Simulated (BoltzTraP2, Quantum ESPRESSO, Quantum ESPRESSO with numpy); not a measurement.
# Band extrema and thermoelectric coefficients of HfO2 (invented, started as CdI2), part 6 of 7

Wanted: the gap, valleys, effective masses and constant-relaxation-time transport of HfO2 (invented, started as CdI2).

Quantum ESPRESSO 7.5; DFT PBEsol, scalar-relativistic, plane waves, PseudoDojo norm-conserving pseudopotentials.

So far. Step 4 (Ground state): At this level the gap is 4.88 eV on the k-mesh of the self-consistent run, which can miss the band edges. Step 6 (Bands along a path): On this path the gap is indirect, 4.83 eV, with the valence top between K and Γ and the conduction bottom at M. The least direct gap is 5.11 eV. The relaxed cell has a = 3.207, c = 5.057 Å (conventional setting).

## (9) Curvature at the band edges

The curvature is taken from levels at small steps around each extremum, in 13 directions and at two step lengths.

bands.in reads:

```
 &control
  verbosity = 'high'
    calculation='bands',
    prefix='x',
    outdir='./tmp',
    pseudo_dir='./pseudo',
 /
 &system
  nbnd = 21
    ibrav=0,
    nat=3,
    ntyp=2,
    ecutwfc=84.0,
    occupations='fixed',
 /
 &electrons
  diago_full_acc = .true.
  diago_thr_init = 1.0d-9
    conv_thr=1.0d-12,
    mixing_beta=0.7,
    electron_maxstep=100,
 /
ATOMIC_SPECIES
 Hf    178.4900  Hf.upf
 O      15.9990  O.upf
CELL_PARAMETERS angstrom
     3.206858573    0.000000000    0.000000000
    -1.603429287    2.777220991    0.000000000
     0.000000000    0.000000000    5.057437858
ATOMIC_POSITIONS crystal
 Hf     0.000000000   0.000000000   0.000000000
 O      0.333333333   0.666666667   0.189379221
 O      0.666666667   0.333333333   0.810620779
K_POINTS crystal
 159
   0.000000000 -0.500000000  0.000000000 1
   0.020415496 -0.510207748  0.000000000 1
   0.000000000 -0.482319662  0.000000000 1
   0.000000000 -0.500000000  0.032196649 1
   0.014435935 -0.494716081  0.000000000 1
   0.014435935 -0.519719855  0.000000000 1
   0.014435935 -0.507217968  0.022766469 1
   0.014435935 -0.507217968 -0.022766469 1
      [... 151 more points cut here ...]
```

Command:

```bash
$ OMP_NUM_THREADS=1 mpirun -n 4 pw.x -nk 4 -in bands.in > bands.out
```

Output:

```text
[banner, memory and clock lines left out]
Program PWSCF v.7.5

     Atomic positions and unit cell read from directory:
     ./tmp/x.save/

     Message from routine setup:
     using ibrav=0 with symmetry is DISCOURAGED, use correct ibrav instead

     G-vector sticks info

     bravais-lattice index     =            0
     lattice parameter (alat)  =       6.0601  a.u.
     unit-cell volume          =     303.9607 (a.u.)^3
     number of atoms/cell      =            3
     number of atomic types    =            2
     number of electrons       =        24.00
     number of Kohn-Sham states=           21
     kinetic-energy cutoff     =      84.0000  Ry
     charge density cutoff     =     336.0000  Ry
     Exchange-correlation= PBESOL
                           (   1   4  10   8   0   0   0)

     celldm(1)=   6.060084  celldm(2)=   0.000000  celldm(3)=   0.000000
     celldm(4)=   0.000000  celldm(5)=   0.000000  celldm(6)=   0.000000

     crystal axes: (cart. coord. in units of alat)
               a(1) = (   1.000000   0.000000   0.000000 )
               a(2) = (  -0.500000   0.866025   0.000000 )
               a(3) = (   0.000000   0.000000   1.577069 )

     reciprocal axes: (cart. coord. in units 2 pi/alat)
               b(1) = (  1.000000  0.577350 -0.000000 )
               b(2) = (  0.000000  1.154701  0.000000 )
               b(3) = (  0.000000 -0.000000  0.634088 )

     PseudoPot. # 1 for Hf read from file:
     ./pseudo/Hf.upf
     Pseudo is Norm-conserving + core correction, Zval = 12.0
     Using radial grid of 1656 points,  8 beta functions with:
                l(1) =   0
                l(2) =   0
                l(3) =   1
                l(4) =   1
                l(5) =   2
                l(6) =   2
                l(7) =   3
                l(8) =   3

     PseudoPot. # 2 for O  read from file:
     ./pseudo/O.upf
     Pseudo is Norm-conserving + core correction, Zval =  6.0
     Using radial grid of  936 points,  5 beta functions with:
                l(1) =   0
                l(2) =   0
                l(3) =   1
                l(4) =   1
                l(5) =   2

     atomic species   valence    mass     pseudopotential
     Hf               12.00   178.49000     Hf( 1.00)
     O                 6.00    15.99900     O ( 1.00)

     12 Sym. Ops., with inversion, found

   Cartesian axes

     site n.     atom                  positions (alat units)
         1        Hf     tau(   1) = (   0.0000000   0.0000000   0.0000000  )
         2        O      tau(   2) = (  -0.0000000   0.5773503   0.2986641  )
         3        O      tau(   3) = (   0.5000000   0.2886751   1.2784051  )

   Crystallographic axes

     site n.     atom                  positions (cryst. coord.)
         1        Hf     tau(   1) = (  0.0000000  0.0000000  0.0000000  )
         2        O      tau(   2) = (  0.3333333  0.6666667  0.1893792  )
         3        O      tau(   3) = (  0.6666667  0.3333333  0.8106208  )

     number of k points=   159
                       cart. coord. in units 2pi/alat
        k(    1) = (   0.0000000  -0.5773503   0.0000000), wk =   0.0125786
        k(    2) = (   0.0204155  -0.5773503   0.0000000), wk =   0.0125786
        k(    3) = (   0.0000000  -0.5569348   0.0000000), wk =   0.0125786
        k(    4) = (   0.0000000  -0.5773503   0.0204155), wk =   0.0125786
        k(    5) = (   0.0144359  -0.5629143   0.0000000), wk =   0.0125786
        k(    6) = (   0.0144359  -0.5917862   0.0000000), wk =   0.0125786
        [...]

                       cryst. coord.
        k(    1) = (   0.0000000  -0.5000000   0.0000000), wk =   0.0125786
        k(    2) = (   0.0204155  -0.5102077   0.0000000), wk =   0.0125786
        k(    3) = (   0.0000000  -0.4823197   0.0000000), wk =   0.0125786
        k(    4) = (   0.0000000  -0.5000000   0.0321966), wk =   0.0125786
        k(    5) = (   0.0144359  -0.4947161   0.0000000), wk =   0.0125786
        k(    6) = (   0.0144359  -0.5197199   0.0000000), wk =   0.0125786
        [...]

     Dense  grid:    31645 G-vectors     FFT dimensions: (  36,  36,  60)

     Dynamical RAM for                 wfc:       1.27 MB

     Dynamical RAM for     wfc (w. buffer):       1.27 MB

     Dynamical RAM for           str. fact:       0.97 MB

     Dynamical RAM for           local pot:       0.00 MB

     Dynamical RAM for          nlocal pot:       3.50 MB

     Dynamical RAM for                qrad:       7.06 MB

     Dynamical RAM for          rho,v,vnew:       3.23 MB

     Dynamical RAM for           G-vectors:       2.05 MB

     Dynamical RAM for          h,s,v(r/c):       0.08 MB

     Dynamical RAM for          <psi|beta>:       0.02 MB

     Dynamical RAM for                 psi:       2.53 MB

     Dynamical RAM for                hpsi:       2.53 MB

     Dynamical RAM for      wfcinit/wfcrot:       2.54 MB

     The potential is recalculated from file :
     ./tmp/x.save/charge-density

     Starting wfcs are   18 randomized atomic wfcs +    3 random wfcs

     Band Structure Calculation
     Davidson diagonalization with overlap

     Computing kpt #:     1  of    40 on this pool

     Computing kpt #:     2  of    40 on this pool

     Computing kpt #:     3  of    40 on this pool

     Computing kpt #:     4  of    40 on this pool

     Computing kpt #:     5  of    40 on this pool

     Computing kpt #:     6  of    40 on this pool

     Computing kpt #:     7  of    40 on this pool

     Computing kpt #:     8  of    40 on this pool

     Computing kpt #:     9  of    40 on this pool

     Computing kpt #:    10  of    40 on this pool

     Computing kpt #:    11  of    40 on this pool

     Computing kpt #:    12  of    40 on this pool

     Computing kpt #:    13  of    40 on this pool

     Computing kpt #:    14  of    40 on this pool

     Computing kpt #:    15  of    40 on this pool

     Computing kpt #:    16  of    40 on this pool

[...]
Computing kpt #:    33  of    40 on this pool

     Computing kpt #:    34  of    40 on this pool

     Computing kpt #:    35  of    40 on this pool

     Computing kpt #:    36  of    40 on this pool

     Computing kpt #:    37  of    40 on this pool

     Computing kpt #:    38  of    40 on this pool

     Computing kpt #:    39  of    40 on this pool

     Computing kpt #:    40  of    40 on this pool

     ethr =  1.00E-09,  avg # of iterations = 26.4

     End of band structure calculation

          k = 0.0000-0.5774 0.0000 (  3952 PWs)   bands (ev):

   -53.9818 -23.3730 -22.7221 -22.6248 -10.4928  -9.1253   1.4462   3.2408
     4.1460   4.4251   4.8710   5.2494  10.7283  11.9680  13.2578  16.1983
    16.5069  17.2387  18.9377  20.6813  21.4641

          k = 0.0204-0.5774 0.0000 (  3940 PWs)   bands (ev):

   -53.9818 -23.3717 -22.7219 -22.6275 -10.4884  -9.1288   1.4533   3.2361
     4.1525   4.4236   4.8609   5.2502  10.7341  11.9671  13.2482  16.1997
    16.4920  17.2689  18.9410  20.6885  21.4607

          k = 0.0000-0.5569 0.0000 (  3940 PWs)   bands (ev):

   -53.9820 -23.3704 -22.7227 -22.6243 -10.4901  -9.1309   1.4543   3.2393
     4.1201   4.4347   4.8699   5.2562  10.7310  11.9720  13.2523  16.1038
    16.5871  17.2358  18.9447  20.6757  21.4524

          k = 0.0000-0.5774 0.0204 (  3952 PWs)   bands (ev):

   -53.9818 -23.3730 -22.7221 -22.6248 -10.4929  -9.1251   1.4452   3.2403
     4.1419   4.4281   4.8715   5.2534  10.7301  11.9699  13.2577  16.1867
    16.5241  17.2384  18.8880  20.7021  21.4260

     [... levels at further points cut ...]
          k = 0.1683 0.2270-0.0236 (  3951 PWs)   bands (ev):

   -54.0041 -22.9015 -22.8345 -22.5597 -10.3896  -9.6565   2.5309   2.7211
     2.8868   4.1173   4.8134   5.9047  11.3182  11.7085  12.5515  14.1732
    15.7565  17.0412  19.2849  20.1408  22.2024

     XML data file, pseudopotentials, collected wavefunctions
```

Wall time 23 s (4 MPI ranks of Arm Neoverse V2, shared host); peak memory 0.09 GiB.

Numbers from this step:

| Property | Result |
| --- | --- |
| gap | 4.817 eV |
| least direct gap at the extrema | 5.479 eV |

Principal masses from central differences at 0.008 and 0.03 1/Å; none where several bands meet, where no mass tensor could be fitted or where the gap at the point is too small for a parabola; 0.04 and 0.08 1/Å away from Γ, where the plane-wave count jumps with k. Band extrema:

| band | point | k1 | k2 | k3 | valleys in the zone | degeneracy | E - E_VBM (eV) | direct gap there (eV) | m1 (m_e) | m2 (m_e) | m3 (m_e) | DOS mass of one valley (m_e) | conductivity mass (m_e) | non-parabolicity (1/eV) |
| --- | --- | --- | --- | --- | --- | --- | --- | --- | --- | --- | --- | --- | --- | --- |
| conduction | M | 0 | -0.5 | 0 | 3 | 1 | 4.817 | 5.479 | 1.06 | 1.86 | 5.23 | 2.17 | 1.79 | - |
| conduction | K | 0.3333 | 0.3333 | 0 | 2 | 1 | 4.88 | 5.511 | 1.34 | 1.34 | 1.37 | 1.35 | 1.35 | - |
| valence | Γ-K 0.43 | 0.1447 | 0.1446 | 0 | 6 | 1 | 0 | 5.512 | 1.4 | 2.34 | 5.3 | 2.59 | 2.25 | - |

Cartesian directions of the cell. Directional masses, by row:

| band | point | branch from the edge | offset from the edge (eV) | m along 100 (m_e) | m along 010 (m_e) | m along 001 (m_e) | m along 110 (m_e) | m along 101 (m_e) | m along 011 (m_e) | m along 111 (m_e) |
| --- | --- | --- | --- | --- | --- | --- | --- | --- | --- | --- |
| conduction | M | 1 | 0 | 1.06 | 2.31 | 3.42 | 1.44 | 1.61 | 4.88 | 2.2 |
| conduction | K | 1 | 0 | 1.34 | 1.34 | 1.37 | 1.34 | 1.35 | 1.35 | 1.35 |
| valence | Γ-K 0.43 | 1 | 0 | 2.1 | 1.57 | 4.57 | 1.44 | 2.39 | 2.58 | 1.8 |

Band alignment, in eV, zero at the valence-band maximum:

|  | energy (eV) |
| --- | --- |
| conduction M | 4.82 |
| conduction K | 4.88 |
| valence Γ-K 0.43 | 0.00 |

The refined gap is 4.817 eV, 68 meV under the value on the ground-state mesh, which misses an extremum. Spin–orbit coupling is left out, and with these heavy atoms it can move the edges and change the masses.

## (10) Boltzmann transport at constant relaxation time

The bands are interpolated by star functions and summed on a fine mesh. With rigid bands and one relaxation time τ, the Seebeck coefficient is free of τ and the conductivities scale with it.

This step: DFT PBEsol, scalar-relativistic, plane waves, PseudoDojo norm-conserving pseudopotentials (Quantum ESPRESSO with numpy post-processing).

Numbers from this step:

* hole density-of-states mass at 300 K: 10.2 m_e, all valleys
* electron density-of-states mass at 300 K: 4.97 m_e, all valleys; rough where light
* gap used: 4.817 eV

Rigid bands, constant relaxation time; rows that the mesh does not resolve are left out; y agrees with x. Transport, by row, the first 40 of 48 rows:

| T (K) | doping (cm^-3, + holes) | mu - E_VBM (eV) | S x (uV/K) | S z (uV/K) | sigma/tau x (1/(Ω m s)) | sigma/tau z (1/(Ω m s)) | kappa_e/tau x (W/(m K s)) | kappa_e/tau z (W/(m K s)) | S² sigma/tau x (W/(m K² s)) | S² sigma/tau z (W/(m K² s)) | R_H, B along z (cm³/C) | Lorenz number (1e-8 V²/K²) | conductivity mass (m_e) | minority/majority carriers | mean S with tau ~ 1/DOS (uV/K) |
| --- | --- | --- | --- | --- | --- | --- | --- | --- | --- | --- | --- | --- | --- | --- | --- |
| 300 | -1.00e21 | 4.875 | -151 | -153.8 | 1.71e19 | 7.53e18 | 1.16e14 | 4.91e13 | 3.91e11 | 1.78e11 | -0.00397 | 2.24 | 2.02 | 1.00e-82 | -87.8 |
| 300 | -3.00e20 | 4.827 | -231.6 | -235.4 | 5.28e18 | 2.28e18 | 3.45e13 | 1.48e13 | 2.83e11 | 1.26e11 | -0.0147 | 2.17 | 1.97 | 2.20e-81 | -164.3 |
| 300 | -1.00e20 | 4.793 | -318.2 | -322 | 1.78e18 | 7.63e17 | 1.14e13 | 4.91e12 | 1.80e11 | 7.92e10 | -0.0454 | 2.13 | 1.96 | 2.50e-80 | -249.9 |
| 300 | -3.00e19 | 4.76 | -419 | -422.7 | 5.36e17 | 2.30e17 | 3.40e12 | 1.47e12 | 9.41e10 | 4.10e10 | -0.153 | 2.12 | 1.95 | 3.00e-79 | -350.2 |
| 300 | -1.00e19 | 4.731 | -512.8 | -516.5 | 1.79e17 | 7.66e16 | 1.13e12 | 4.89e11 | 4.70e10 | 2.04e10 | -0.46 | 2.11 | 1.95 | 2.70e-78 | -443.9 |
| 300 | -3.00e18 | 4.7 | -616.3 | -620 | 5.36e16 | 2.30e16 | 3.39e11 | 1.47e11 | 2.04e10 | 8.83e9 | -1.54 | 2.11 | 1.95 | 3.10e-77 | -547.3 |
| 300 | -1.00e18 | 4.671 | -710.9 | -714.6 | 1.79e16 | 7.66e15 | 1.13e11 | 4.89e10 | 9.04e9 | 3.91e9 | -4.61 | 2.11 | 1.95 | 2.80e-76 | -641.9 |
| 300 | -1.00e17 | 4.612 | -909.2 | -912.9 | 1.79e15 | 7.66e14 | 1.13e10 | 4.89e9 | 1.48e9 | 6.38e8 | -46.1 | 2.11 | 1.95 | 2.80e-74 | -840.2 |
| 300 | 1.00e17 | 0.2329 | 996.9 | 989.5 | 1.40e15 | 5.25e14 | 7.50e9 | 2.49e9 | 1.39e9 | 5.14e8 | 43.8 | 1.76 | 2.55 | 2.80e-74 | 936.6 |
| 300 | 1.00e18 | 0.1734 | 798.5 | 791.1 | 1.40e16 | 5.25e15 | 7.50e10 | 2.49e10 | 8.90e9 | 3.29e9 | 4.38 | 1.76 | 2.55 | 2.80e-76 | 738.2 |
| 300 | 3.00e18 | 0.1449 | 703.9 | 696.4 | 4.19e16 | 1.58e16 | 2.25e11 | 7.47e10 | 2.08e10 | 7.64e9 | 1.46 | 1.76 | 2.55 | 3.10e-77 | 643.6 |
| 300 | 1.00e19 | 0.1137 | 600.2 | 592.8 | 1.40e17 | 5.25e16 | 7.50e11 | 2.49e11 | 5.03e10 | 1.84e10 | 0.437 | 1.76 | 2.55 | 2.70e-78 | 540 |
| 300 | 3.00e19 | 0.0851 | 505.8 | 498.3 | 4.19e17 | 1.57e17 | 2.25e12 | 7.46e11 | 1.07e11 | 3.91e10 | 0.146 | 1.76 | 2.55 | 3.00e-79 | 445.8 |
| 300 | 1.00e20 | 0.0533 | 402.9 | 395.3 | 1.39e18 | 5.23e17 | 7.49e12 | 2.48e12 | 2.26e11 | 8.17e10 | 0.0434 | 1.76 | 2.56 | 2.70e-80 | 343.8 |
| 300 | 3.00e20 | 0.023 | 310.6 | 302.5 | 4.15e18 | 1.56e18 | 2.24e13 | 7.40e12 | 4.01e11 | 1.43e11 | 0.0142 | 1.76 | 2.57 | 2.70e-81 | 253.8 |
| 300 | 1.00e21 | -0.0145 | 214.2 | 204.5 | 1.36e19 | 5.06e18 | 7.38e13 | 2.42e13 | 6.24e11 | 2.11e11 | 0.00402 | 1.78 | 2.62 | 1.90e-82 | 165.2 |
| 600 | -1.00e21 | 4.833 | -242 | -231.4 | 1.62e19 | 6.88e18 | 1.90e14 | 6.64e13 | 9.47e11 | 3.68e11 | -0.00267 | 1.9 | 2.16 | 6.40e-41 | -169.3 |
| 600 | -3.00e20 | 4.761 | -338.1 | -329.5 | 4.92e18 | 2.10e18 | 5.80e13 | 2.06e13 | 5.62e11 | 2.28e11 | -0.01 | 1.91 | 2.12 | 8.60e-40 | -260.9 |
| 600 | -1.00e20 | 4.701 | -430.2 | -422.2 | 1.65e18 | 7.04e17 | 1.94e13 | 6.92e12 | 3.05e11 | 1.26e11 | -0.031 | 1.91 | 2.11 | 8.20e-39 | -351.8 |
| 600 | -3.00e19 | 4.638 | -533.1 | -525.3 | 4.95e17 | 2.12e17 | 5.85e12 | 2.08e12 | 1.41e11 | 5.84e10 | -0.105 | 1.91 | 2.11 | 9.30e-38 | -454.2 |
| 600 | -1.00e19 | 4.58 | -627.5 | -619.8 | 1.65e17 | 7.06e16 | 1.95e12 | 6.95e11 | 6.50e10 | 2.71e10 | -0.315 | 1.91 | 2.11 | 8.40e-37 | -548.4 |
| 600 | -3.00e18 | 4.518 | -731.2 | -723.4 | 4.96e16 | 2.12e16 | 5.85e11 | 2.09e11 | 2.65e10 | 1.11e10 | -1.05 | 1.91 | 2.11 | 9.30e-36 | -652 |
| 600 | -1.00e18 | 4.461 | -825.8 | -818.1 | 1.65e16 | 7.06e15 | 1.95e11 | 6.96e10 | 1.13e10 | 4.72e9 | -3.15 | 1.91 | 2.11 | 8.40e-35 | -746.7 |
| 600 | -1.00e17 | 4.342 | -1024 | -1016 | 1.65e15 | 7.06e14 | 1.95e10 | 6.96e9 | 1.73e9 | 7.29e8 | -31.6 | 1.91 | 2.11 | 8.40e-33 | -945.1 |
| 600 | 1.00e17 | 0.5235 | 1072 | 1058 | 1.26e15 | 4.30e14 | 1.01e10 | 3.10e9 | 1.45e9 | 4.81e8 | 33.3 | 1.32 | 2.87 | 8.40e-33 | 1044 |
| 600 | 1.00e18 | 0.4045 | 873.8 | 859.2 | 1.26e16 | 4.30e15 | 1.01e11 | 3.10e10 | 9.60e9 | 3.17e9 | 3.33 | 1.32 | 2.87 | 8.40e-35 | 845.5 |
| 600 | 3.00e18 | 0.3477 | 779.1 | 764.6 | 3.77e16 | 1.29e16 | 3.03e11 | 9.30e10 | 2.29e10 | 7.53e9 | 1.11 | 1.32 | 2.87 | 9.30e-36 | 750.8 |
| 600 | 1.00e19 | 0.2854 | 675.4 | 660.8 | 1.26e17 | 4.29e16 | 1.01e12 | 3.10e11 | 5.74e10 | 1.88e10 | 0.333 | 1.32 | 2.87 | 8.40e-37 | 647.1 |
| 600 | 3.00e19 | 0.2284 | 580.8 | 566.2 | 3.77e17 | 1.29e17 | 3.03e12 | 9.30e11 | 1.27e11 | 4.13e10 | 0.111 | 1.32 | 2.87 | 9.30e-38 | 552.6 |
| 600 | 1.00e20 | 0.1657 | 477.1 | 462.5 | 1.26e18 | 4.28e17 | 1.01e13 | 3.10e12 | 2.86e11 | 9.16e10 | 0.0331 | 1.32 | 2.88 | 8.30e-39 | 449.4 |
| 600 | 3.00e20 | 0.1075 | 382.8 | 368.1 | 3.76e18 | 1.28e18 | 3.02e13 | 9.29e12 | 5.50e11 | 1.73e11 | 0.0109 | 1.32 | 2.89 | 9.00e-40 | 356.3 |
| 600 | 1.00e21 | 0.0406 | 280.1 | 265.1 | 1.24e19 | 4.17e18 | 1.01e14 | 3.09e13 | 9.73e11 | 2.93e11 | 0.00316 | 1.33 | 2.92 | 7.40e-41 | 257.5 |
| 900 | -1.00e21 | 4.771 | -290.5 | -268.7 | 1.51e19 | 5.97e18 | 2.14e14 | 6.28e13 | 1.28e12 | 4.31e11 | -0.00144 | 1.51 | 2.33 | 8.50e-27 | -228.9 |
| 900 | -3.00e20 | 4.671 | -391.4 | -370.8 | 4.58e18 | 1.83e18 | 6.54e13 | 1.93e13 | 7.02e11 | 2.51e11 | -0.0056 | 1.52 | 2.31 | 1.00e-25 | -325.6 |
| 900 | -1.00e20 | 4.584 | -485.1 | -464.9 | 1.53e18 | 6.13e17 | 2.19e13 | 6.49e12 | 3.61e11 | 1.32e11 | -0.0175 | 1.52 | 2.3 | 9.60e-25 | -418.2 |
| 900 | -3.00e19 | 4.489 | -588.6 | -568.5 | 4.60e17 | 1.84e17 | 6.58e12 | 1.95e12 | 1.60e11 | 5.95e10 | -0.0593 | 1.52 | 2.29 | 1.10e-23 | -521.2 |
| 900 | -1.00e19 | 4.404 | -683.1 | -663.1 | 1.54e17 | 6.14e16 | 2.20e12 | 6.52e11 | 7.17e10 | 2.70e10 | -0.178 | 1.52 | 2.29 | 9.70e-23 | -615.7 |
| 900 | -3.00e18 | 4.311 | -786.8 | -766.8 | 4.61e16 | 1.84e16 | 6.59e11 | 1.96e11 | 2.85e10 | 1.08e10 | -0.596 | 1.52 | 2.29 | 1.10e-21 | -719.4 |
| 900 | -1.00e18 | 4.225 | -881.5 | -861.5 | 1.54e16 | 6.14e15 | 2.20e11 | 6.52e10 | 1.19e10 | 4.56e9 | -1.79 | 1.52 | 2.29 | 9.70e-21 | -814 |
| 900 | -1.00e17 | 4.047 | -1080 | -1060 | 1.54e15 | 6.15e14 | 2.20e10 | 6.52e9 | 1.79e9 | 6.90e8 | -17.9 | 1.52 | 2.29 | 9.70e-19 | -1012 |

Mean of the diagonal. Seebeck coefficient against p-type doping:

| p-type doping (cm^-3) | 300 K (μV/K) | 600 K (μV/K) | 900 K (μV/K) |
| --- | --- | --- | --- |
| 1.0e17 | 994 | 1067 | 1098 |
| 1.0e18 | 796 | 869 | 899 |
| 3.0e18 | 701 | 774 | 804 |
| 1.0e19 | 598 | 671 | 701 |
| 3.0e19 | 503 | 576 | 606 |
| 1.0e20 | 400 | 472 | 502 |
| 3.0e20 | 308 | 378 | 408 |
| 1.0e21 | 211 | 275 | 304 |

The density of states has structure finer than the step of the table below, so its rows give means over 0.2 eV, whole bins alone (the curve runs from -1.5 to 6.3 eV). Peaks (eV: height): -1.46: 7.67, -0.10: 4.25, 5.22: 5.63, 6.26: 4.73.

The density of states by energy, zero at the valence-band maximum; means over each step:

| energy (eV) | density of states (states/eV/cell) |
| --- | --- |
| -1.4 | 6.19 |
| -1.2 | 5.43 |
| -1.0 | 2.71 |
| -0.8 | 1.12 |
| -0.6 | 2.41 |
| -0.4 | 3.55 |
| -0.2 | 3.76 |
| 0.0 | 1.27 |
| 0.2 | 0 |
| 0.4 | 0 |
| 0.6 | 0 |
| 0.8 | 0 |
| 1.0 | 0 |
| 1.2 | 0 |
| 1.4 | 0 |
| 1.6 | 0 |
| 1.8 | 0 |
| 2.0 | 0 |
| 2.2 | 0 |
| 2.4 | 0 |
| 2.6 | 0 |
| 2.8 | 0 |
| 3.0 | 0 |
| 3.2 | 0 |
| 3.4 | 0 |
| 3.6 | 0 |
| 3.8 | 0 |
| 4.0 | 0 |
| 4.2 | 0 |
| 4.4 | 0 |
| 4.6 | 0 |
| 4.8 | 0.297 |
| 5.0 | 2.77 |
| 5.2 | 4.27 |
| 5.4 | 2.46 |
| 5.6 | 1.28 |
| 5.8 | 1.19 |
| 6.0 | 2.34 |
| 6.2 | 4.34 |

Settings: bands on 18×18×10 points, 1861 star functions (5 a point), sums on 96×96×55; no shift of the gap.

The thermal density-of-states mass of electrons, 5.0 mₑ, agrees with 4.5 mₑ from the curvature and the valley count.

(Continued in part 7 of 7.)

[Launcher and loader lines and one remark on files are left out of these logs.]

[Logs are printed without paths, hosts, clocks, repeated set-up lines and the standing remarks that a program may print on its own settings, such as how far it seeks lower states.]

[Hosts, paths, dates, database ids (printed as entryN), source tags and the programs' standing remarks are cut or masked in the printed files.]
